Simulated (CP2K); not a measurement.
## Inner-shell spectrum of trifluoromethylethylene

Wanted: line positions and strengths at the C K edge of trifluoromethylethylene.

Main program and level: CP2K 2026.2; linear-response TDDFT with core-valence separation, all-electron GAPW.

## Step 1: Set-up

Bond lengths: C1–C2 1.342 Å, C2–C3 1.493 Å, C3–F4 1.356 Å, C3–F5 1.355 Å, C3–F6 1.355 Å, C1–H7 1.086 Å, C1–H8 1.087 Å, C2–H9 1.085 Å. Angles: C1–C2–C3 126.4°, C1–C2–H9 119.3°, C3–C2–H9 114.3°, C2–C1–H7 121.0°, C2–C1–H8 121.4°, H7–C1–H8 117.6°, C2–C3–F4 112.9°, C2–C3–F5 111.2°, C2–C3–F6 111.2°, F4–C3–F5 107.1°, F4–C3–F6 107.1°, F5–C3–F6 107.0°.

## Step 2: Relaxing the start structure

The start structure is a rough guess, built from the bonding pattern.

The input, run.inp:

```
&GLOBAL
  PROJECT mol
  RUN_TYPE GEO_OPT
  PRINT_LEVEL LOW
  PREFERRED_DIAG_LIBRARY SCALAPACK
&END GLOBAL
&MOTION
  &GEO_OPT
    OPTIMIZER BFGS
    MAX_ITER 60
    MAX_FORCE 6.0E-4
    MAX_DR 6.0E-3
    RMS_DR 3.0E-3
  &END GEO_OPT
&END MOTION
&FORCE_EVAL
  &DFT
    BASIS_SET_FILE_NAME BASIS_MOLOPT_UZH
    POTENTIAL_FILE_NAME POTENTIAL_UZH
    CHARGE 0
    &MGRID
      CUTOFF 320
      REL_CUTOFF 40
    &END MGRID
    &SCF
      EPS_SCF 1.0E-6
      MAX_SCF 60
    &END SCF
    &XC
      &XC_FUNCTIONAL PBE
      &END XC_FUNCTIONAL
    &END XC
  &END DFT
  &SUBSYS
    &CELL
      ABC 12 12 12
      PERIODIC XYZ
    &END CELL
    &TOPOLOGY
      &CENTER_COORDINATES
      &END CENTER_COORDINATES
    &END TOPOLOGY
    &COORD
      C    -1.267900    0.290200   -0.613700
      C    -0.201700    0.494000    0.174800
      C     0.963600   -0.423500    0.343000
      F     0.861000   -1.549100   -0.405700
      F     2.121600    0.186400   -0.009100
      F     1.097400   -0.813200    1.634200
      H    -2.069600    1.020400   -0.669300
      H    -1.361900   -0.608000   -1.218700
      H    -0.142500    1.402700    0.764500
    &END COORD
    &KIND C
      BASIS_SET TZV2P-MOLOPT-PBE-GTH-q4
      POTENTIAL GTH-PBE-q4
    &END KIND
    &KIND F
      BASIS_SET TZV2P-MOLOPT-PBE-GTH-q7
      POTENTIAL GTH-PBE-q7
    &END KIND
    &KIND H
      BASIS_SET TZV2P-MOLOPT-PBE-GTH-q1
      POTENTIAL GTH-PBE-q1
    &END KIND
  &END SUBSYS
&END FORCE_EVAL
```

Run with:

```
> OMP_NUM_THREADS=2 cp2k.psmp -i run.inp -o run.out
```

Numbers of over 12 decimals in the logs are rounded to 6 here.

What it wrote:

```text
 [... set-up and first SCF ...]
    15 DIIS/Diag.  0.54E-06    1.2     0.00000056       -91.5638041170 -9.09E-13
  *** SCF run converged in    15 steps ***
  Electronic density on regular grids:        -35.9999998364        0.0000001636
  Core density on regular grids:               35.9999999985       -0.0000000015
  Total charge density on r-space grids:        0.0000001621
  Total charge density g-space grids:           0.0000001621
  Overlap energy of the core charge distribution:               1.85377e-06
[...]
Total charge density on r-space grids:        0.0000046057
  Total charge density g-space grids:           0.0000046057
  Overlap energy of the core charge distribution:               1.91067e-06
  Self energy of the core charge distribution:               -237.273897
  Core Hamiltonian energy:                                     68.200392
  Hartree energy:                                              97.728787
  Exchange-correlation energy:                                -20.221732
  Total energy:                                               -91.566448
 ENERGY| Total FORCE_EVAL ( QS ) energy [hartree]            -91.566448
```

Elapsed: 12 min, on 2 threads of Arm Neoverse V1, shared host; peak memory 1 GiB.

The optimisation converged. Bond lengths (Å): C1–C2 1.333, C2–C3 1.496, C3–F4 1.366, C3–F5 1.370, C3–F6 1.374, C–H 1.089.

## Step 3: C K edge, PBEh(45%), aug-cc-pVDZ

One atom of each bonding pattern is excited: C1 (bonded to C and 2 H), C2 (bonded to 2 C and H) and C3 (bonded to C and 3 F).

The input, run.inp:

```
&GLOBAL
  PROJECT mol
  RUN_TYPE ENERGY
  PRINT_LEVEL LOW
  PREFERRED_DIAG_LIBRARY SCALAPACK
&END GLOBAL
&FORCE_EVAL
  &DFT
    BASIS_SET_FILE_NAME EMSL_BASIS_SETS
    POTENTIAL_FILE_NAME POTENTIAL
    AUTO_BASIS RI_XAS MEDIUM
    CHARGE 0
    &MGRID
      CUTOFF 300
      REL_CUTOFF 50
      NGRIDS 5
    &END MGRID
    &QS
      METHOD GAPW
    &END QS
    &POISSON
      PERIODIC NONE
      PSOLVER WAVELET
    &END POISSON
    &SCF
      SCF_GUESS ATOMIC
      EPS_SCF 1.0E-07
      MAX_SCF 60
    &END SCF
    &XC
      &XC_FUNCTIONAL
        &HYB_GGA_XC_PBEH
          _BETA 0.45
        &END HYB_GGA_XC_PBEH
      &END XC_FUNCTIONAL
      &HF
        FRACTION 0.45
        &MEMORY
          MAX_MEMORY 4800
        &END MEMORY
      &END HF
    &END XC
    &XAS_TDP
      &DONOR_STATES
        DEFINE_EXCITED BY_INDEX
        ATOM_LIST 1 2 3
        STATE_TYPES 1s 1s 1s
        N_SEARCH 6
        LOCALIZE
      &END DONOR_STATES
      TAMM_DANCOFF T
      N_EXCITED 30
      GRID C 150 200
      &KERNEL
        RI_REGION 3
        &XC_FUNCTIONAL
          &HYB_GGA_XC_PBEH
            _BETA 0.45
          &END HYB_GGA_XC_PBEH
        &END XC_FUNCTIONAL
        &EXACT_EXCHANGE
          FRACTION 0.45
        &END EXACT_EXCHANGE
      &END KERNEL
    &END XAS_TDP
    &LOCALIZE
    &END LOCALIZE
  &END DFT
  &SUBSYS
    &CELL
      ABC 13 13 13
      PERIODIC NONE
    &END CELL
    &TOPOLOGY
      &CENTER_COORDINATES
      &END CENTER_COORDINATES
    &END TOPOLOGY
    &COORD
      C    -1.261461    0.251746   -0.620247
      C    -0.226353    0.509585    0.178514
      C     0.948845   -0.400876    0.344875
      F     0.860918   -1.553456   -0.383443
      F     2.108078    0.225260   -0.030544
      F     1.126426   -0.755901    1.660093
      H    -2.082087    0.962574   -0.708699
      H    -1.319039   -0.665207   -1.205644
      H    -0.155327    1.426273    0.765094
    &END COORD
    &KIND C
      BASIS_SET aug-cc-pVDZ
      POTENTIAL ALL
    &END KIND
    &KIND F
      BASIS_SET aug-cc-pVDZ
      POTENTIAL ALL
    &END KIND
    &KIND H
      BASIS_SET aug-cc-pVDZ
      POTENTIAL ALL
    &END KIND
  &END SUBSYS
&END FORCE_EVAL
```

What it wrote:

```text
[banner, memory and clock lines left out]
 [... set-up lines ...]
 [... banner ...]
 TOTAL NUMBERS AND MAXIMUM NUMBERS
  Total number of            - Atomic kinds:                                   3
                             - Atoms:                                          9
                             - Shell sets:                                    63
                             - Shells:                                        69
                             - Primitive Cartesian functions:                123
                             - Cartesian basis functions:                    177
                             - Spherical basis functions:                    165
  Maximum angular momentum of the orbital basis functions:                     2
 SCF PARAMETERS         Density guess:                                    ATOMIC
                        max_scf:                                              60
                        max_scf_history:                                       0
                        max_diis:                                              4
                        eps_scf:                                        1.00E-07
                        eps_scf_history:                                0.00E+00
                        eps_diis:                                       1.00E-01
                        eps_eigval:                                     1.00E-05
                        level_shift [a.u.]:                             0.000000
                        Mixing method:                           DIRECT_P_MIXING
                        No outer SCF
 Extrapolation method: initial_guess
 Number of electrons:                                                         48
 Number of occupied orbitals:                                                 24
 Number of molecular orbitals:                                                24
 Number of orbital functions:                                                165
 Number of independent orbital functions:                                    165
 SCF WAVEFUNCTION OPTIMIZATION
  Step     Update method      Time    Convergence         Total energy    Change
     1 P_Mix/Diag. 0.40E+00   11.3     0.63677824      -416.3834043365 -4.16E+02
     2 P_Mix/Diag. 0.40E+00    2.8     0.35383729      -415.7912509451  5.92E-01
     3 P_Mix/Diag. 0.40E+00    2.8     0.18773444      -415.5288546570  2.62E-01
     4 P_Mix/Diag. 0.40E+00    2.8     0.09010050      -415.4082020418  1.21E-01
     5 DIIS/Diag.  0.63E-02    2.8     0.07646623      -415.3495457852  5.87E-02
     6 DIIS/Diag.  0.20E-02    2.8     0.01129560      -415.2820014437  6.75E-02
     7 DIIS/Diag.  0.81E-03    2.8     0.00329119      -415.2820156206 -1.42E-05
     8 DIIS/Diag.  0.83E-03    2.9     0.00313207      -415.2820152478  3.73E-07
     9 DIIS/Diag.  0.75E-04    2.9     0.00019436      -415.2820169127 -1.66E-06
    10 DIIS/Diag.  0.55E-04    2.9     0.00004201      -415.2820169216 -8.88E-09
    11 DIIS/Diag.  0.81E-05    2.9     0.00000759      -415.2820169242 -2.67E-09
    12 DIIS/Diag.  0.30E-05    2.8     0.00000242      -415.2820169243 -8.61E-11
    13 DIIS/Diag.  0.18E-05    2.8     0.00000091      -415.2820169243 -1.11E-11
    14 DIIS/Diag.  0.25E-06    2.8     0.00000048      -415.2820169243 -2.73E-12
    15 DIIS/Diag.  0.14E-06    2.9     0.00000017      -415.2820169243 -1.71E-13
    16 DIIS/Diag.  0.88E-07    2.9     0.00000008      -415.2820169243 -1.71E-13
  *** SCF run converged in    16 steps ***
  Electronic density on regular grids:        -33.1900649566       14.8099350434
  Core density on regular grids:               48.0000000000        0.0000000000
  Hard and soft densities (Lebedev):         -181.0252066554     -166.2152750831
  Total Rho_soft + Rho1_hard - Rho1_soft      -47.9999965289
  Total charge density (r-space):               0.0000034711
  Total Rho_soft + Rho0_soft (g-space):         0.0000031565
  Overlap energy of the core charge distribution:               7.52891e-06
  Self energy of the core charge distribution:               -405.259831
  Core Hamiltonian energy:                                    -34.987926
  Hartree energy:                                              96.945179
  Exchange-correlation energy:                                 -9.914177
  Hartree-Fock Exchange energy:                               -21.022682
  GAPW| Exc from hard and soft atomic rho1:                   -17.375908
  GAPW| local Eh = 1 center integrals:                        -23.666679
  Total energy:                                              -415.282017
  !===========================================================================!
  !                              XAS TDP                                      !
  !    Starting TDDFPT driven X-rays absorption spectroscopy calculations     !
  !===========================================================================!
  # Create and initialize the XAS_TDP environment
 LOCALIZE| The spread relative to a set of orbitals is computed
 LOCALIZE| Orbitals to be localized: Those with index between          1 and        6
 LOCALIZE| Spread defined by the Berry phase operator
 LOCALIZE| Optimal unitary transformation generated by Jacobi algorithm
  XAS_TDP| Reference calculation: Restricted Closed-Shell Kohn-Sham
  XAS_TDP| Tamm-Dancoff Approximation (TDA): On
  XAS_TDP| Transition Dipole Representation: VELOCITY
  XAS_TDP| EPS_PGF_XAS: 1.0E-05 (= EPS_PGF_ORB)
  XAS_TDP| EPS_FILTER: 1.0E-10
  XAS_TDP| Radial Grid(s) Info: Kind,  na,  nr
                                   C, 150, 200
  XAS_TDP| RI Region's Radius:  3.00 Ang
  XAS_TDP| XC Kernel Functional(s) used for the kernel:
 [... set-up lines ...]
  XAS_TDP| Exact Exchange Kernel: Yes
  EXACT_EXCHANGE| Scale: 0.450
  EXACT_EXCHANGE| Potential : Coulomb
  EXACT_EXCHANGE| EPS_SCREENING: 1.0E-08
  XAS_TDP| Overlap matrix occupation:  1.00
  # Localizing core orbitals for better identification
    Spread Functional     sum_in -w_i ln(|z_in|^2)    sum_in w_i(1-|z_in|^2)
                          sum_in w_i(1-|z_in|^2)/n
    Initial Spread (Berry) :                 0.6082110609        0.6073312840
                                             0.1012218807
    Localization by iterative Jacobi rotation
    Localization  for spin   1 converged in      2 iterations
    Spread Functional     sum_in -w_i ln(|z_in|^2)    sum_in w_i(1-|z_in|^2)
                          sum_in w_i(1-|z_in|^2)/n
    Total Spread (Berry) :                   0.4205184454        0.4201450335
                                             0.0700241723
  # Diagonalize localized MOs wrt the KS matrix in the subspace of each excited
    atom for better donor state identification.
  # Assign the relevant subset of the    6  lowest energy MOs to excited atoms
                    Associated    Associated        Distance to   MO spread (Ang^2)
  Spin  MO index    atom index     atom kind    MO center (Ang)   -w_i ln(|z_ij|^2)
     1         4             3             C          1.602E-04           2.751E-02
     1         5             2             C          2.523E-05           2.757E-02
     1         6             1             C          1.357E-05           2.757E-02
  # Integrating the xc kernel on the atomic grids ...
      Excited atom, natoms in RI_REGION:
                 1                    7
                 2                    9
                 3                    8
  # Computing the RI 3-center Coulomb integrals ...
  # Computing the RI 3-center Exchange integrals for batch    1(/   2) of 2 atoms of kind: C
  # Start of calculations for donor state of type 1s for atom   2 of kind C
    The following localized MO(s) have been associated with the donor state(s)
    based on the overlap with the components of a minimal STO basis:
                                             Spin   MO index     overlap(sum)
                                                1          5          0.98810
    The next best overlap for spin 1 is 0.00000 for MO with index    1
    Mulliken population analysis retricted to the associated MO(s) yields:
                                                  Spin  MO index     charge
                                                     1         5      0.988
    Calculations done:
    First singlet XAS excitation energy (eV):                281.138675
  # Start of calculations for donor state of type 1s for atom   3 of kind C
    The following localized MO(s) have been associated with the donor state(s)
    based on the overlap with the components of a minimal STO basis:
                                             Spin   MO index     overlap(sum)
                                                1          4          0.99422
    The next best overlap for spin 1 is 0.00000 for MO with index    1
    Mulliken population analysis retricted to the associated MO(s) yields:
                                                  Spin  MO index     charge
                                                     1         4      0.994
    Calculations done:
    First singlet XAS excitation energy (eV):                288.863850
  # Computing the RI 3-center Exchange integrals for batch    2(/   2) of 1 atoms of kind: C
  # Start of calculations for donor state of type 1s for atom   1 of kind C
    The following localized MO(s) have been associated with the donor state(s)
    based on the overlap with the components of a minimal STO basis:
                                             Spin   MO index     overlap(sum)
                                                1          6          0.98915
    The next best overlap for spin 1 is 0.00000 for MO with index    1
    Mulliken population analysis retricted to the associated MO(s) yields:
                                                  Spin  MO index     charge
                                                     1         6      0.989
    Calculations done:
    First singlet XAS excitation energy (eV):                280.720802
  !===========================================================================!
  !     End of TDDFPT driven X-rays absorption spectroscopy calculations      !
  !===========================================================================!
 ENERGY| Total FORCE_EVAL ( QS ) energy [hartree]           -415.282017
```

The job ended after 69 s (2 threads; peak memory 1.7 GiB; 2 min of CPU time).

165 basis functions. The leading line of an atom is its first one with 35 % of the strongest within 2.5 eV of its lowest line over the strength cut. The first lines with a strength over 0.0015, states within 0.01 eV together:

| atom | energy (eV) | states | strength, one atom |
| --- | --- | --- | --- |
| C1 (bonded to C and 2 H) | 280.72 | 1 | 0.0552 |
|  | 284.76 | 1 | 0.0077 |
|  | 285.35 | 1 | 0.0177 |
|  | 286.15 | 1 | 0.0036 |
|  | 286.46 | 1 | 0.0070 |
|  | 286.98 | 1 | 0.0017 |
|  | 287.25 | 1 | 0.0045 |
| C2 (bonded to 2 C and H) | 281.14 | 1 | 0.0484 |
|  | 284.91 | 1 | 0.0137 |
|  | 285.93 | 1 | 0.0039 |
|  | 286.81 | 1 | 0.0039 |
|  | 286.88 | 1 | 0.0022 |
|  | 287.36 | 1 | 0.0111 |
|  | 287.46 | 1 | 0.0040 |
| C3 (bonded to C and 3 F) | 288.86 | 1 | 0.0425 |
|  | 289.99 | 1 | 0.0850 |
|  | 291.61 | 1 | 0.0251 |
|  | 291.91 | 1 | 0.0536 |
|  | 292.28 | 1 | 0.0130 |
|  | 292.45 | 1 | 0.0059 |
|  | 292.97 | 1 | 0.0300 |

On this uncorrected scale the thresholds (GW2X ionisation energy less its shift, from the run below) lie at C1 287.0, C2 287.1 and C3 293.2 eV; lines above them are discretised continuum.

Broadened with Gaussians of full width 0.5 eV, alike atoms added (oscillator strength per eV; rows of zeros left out):

| E (eV) | sum | C1 | C2 | C3 |
| --- | --- | --- | --- | --- |
| 280.25 | 0.009 | 0.009 | 0.000 | 0.000 |
| 280.50 | 0.061 | 0.060 | 0.001 | 0.000 |
| 280.75 | 0.119 | 0.102 | 0.017 | 0.000 |
| 281.00 | 0.117 | 0.044 | 0.073 | 0.000 |
| 281.25 | 0.084 | 0.005 | 0.079 | 0.000 |
| 281.50 | 0.022 | 0.000 | 0.022 | 0.000 |
| 281.75 | 0.002 | 0.000 | 0.002 | 0.000 |
| 284.25 | 0.001 | 0.001 | 0.000 | 0.000 |
| 284.50 | 0.011 | 0.007 | 0.004 | 0.000 |
| 284.75 | 0.034 | 0.015 | 0.019 | 0.000 |
| 285.00 | 0.040 | 0.016 | 0.023 | 0.000 |
| 285.25 | 0.038 | 0.031 | 0.007 | 0.000 |
| 285.50 | 0.028 | 0.026 | 0.002 | 0.000 |
| 285.75 | 0.012 | 0.007 | 0.005 | 0.000 |
| 286.00 | 0.014 | 0.007 | 0.007 | 0.000 |
| 286.25 | 0.017 | 0.014 | 0.003 | 0.000 |
| 286.50 | 0.020 | 0.015 | 0.005 | 0.000 |
| 286.75 | 0.019 | 0.008 | 0.011 | 0.000 |
| 287.00 | 0.024 | 0.010 | 0.014 | 0.000 |
| 287.25 | 0.045 | 0.020 | 0.025 | 0.000 |
| 287.50 | 0.049 | 0.020 | 0.029 | 0.000 |
| 287.75 | 0.026 | 0.012 | 0.013 | 0.000 |
| 288.00 | 0.021 | 0.014 | 0.007 | 0.000 |
| 288.25 | 0.032 | 0.020 | 0.011 | 0.001 |
| 288.50 | 0.052 | 0.022 | 0.011 | 0.019 |
| 288.75 | 0.098 | 0.015 | 0.014 | 0.069 |
| 289.00 | 0.091 | 0.007 | 0.019 | 0.065 |
| 289.25 | 0.037 | 0.007 | 0.014 | 0.016 |
| 289.50 | 0.032 | 0.005 | 0.015 | 0.012 |
| 289.75 | 0.103 | 0.002 | 0.018 | 0.083 |
| 290.00 | 0.168 | 0.002 | 0.007 | 0.159 |
| 290.25 | 0.083 | 0.003 | 0.002 | 0.077 |
| 290.50 | 0.016 | 0.002 | 0.004 | 0.010 |
| 290.75 | 0.008 | 0.003 | 0.005 | 0.000 |
| 291.00 | 0.009 | 0.005 | 0.004 | 0.001 |
| 291.25 | 0.021 | 0.004 | 0.005 | 0.012 |
| 291.50 | 0.070 | 0.001 | 0.012 | 0.057 |
| 291.75 | 0.138 | 0.002 | 0.020 | 0.115 |
| 292.00 | 0.129 | 0.003 | 0.015 | 0.112 |
| 292.25 | 0.067 | 0.001 | 0.005 | 0.060 |
| 292.50 | 0.045 | 0.004 | 0.009 | 0.032 |
| 292.75 | 0.063 | 0.008 | 0.015 | 0.040 |
| 293.00 | 0.113 | 0.019 | 0.036 | 0.057 |
| 293.25 | 0.125 | 0.036 | 0.061 | 0.028 |
| 293.50 | 0.094 | 0.035 | 0.048 | 0.011 |

(Continued in part 2 of 2.)

[Banner, clock and machine lines of the logs are left out without a mark of their own.]

[Logs are printed without paths, hosts, clocks, repeated set-up lines and the standing remarks that a program may print on its own settings, such as how far it seeks lower states.]

[Hosts, paths, dates, database ids (printed as entryN), source tags and the programs' standing remarks are cut or masked in the printed files.]
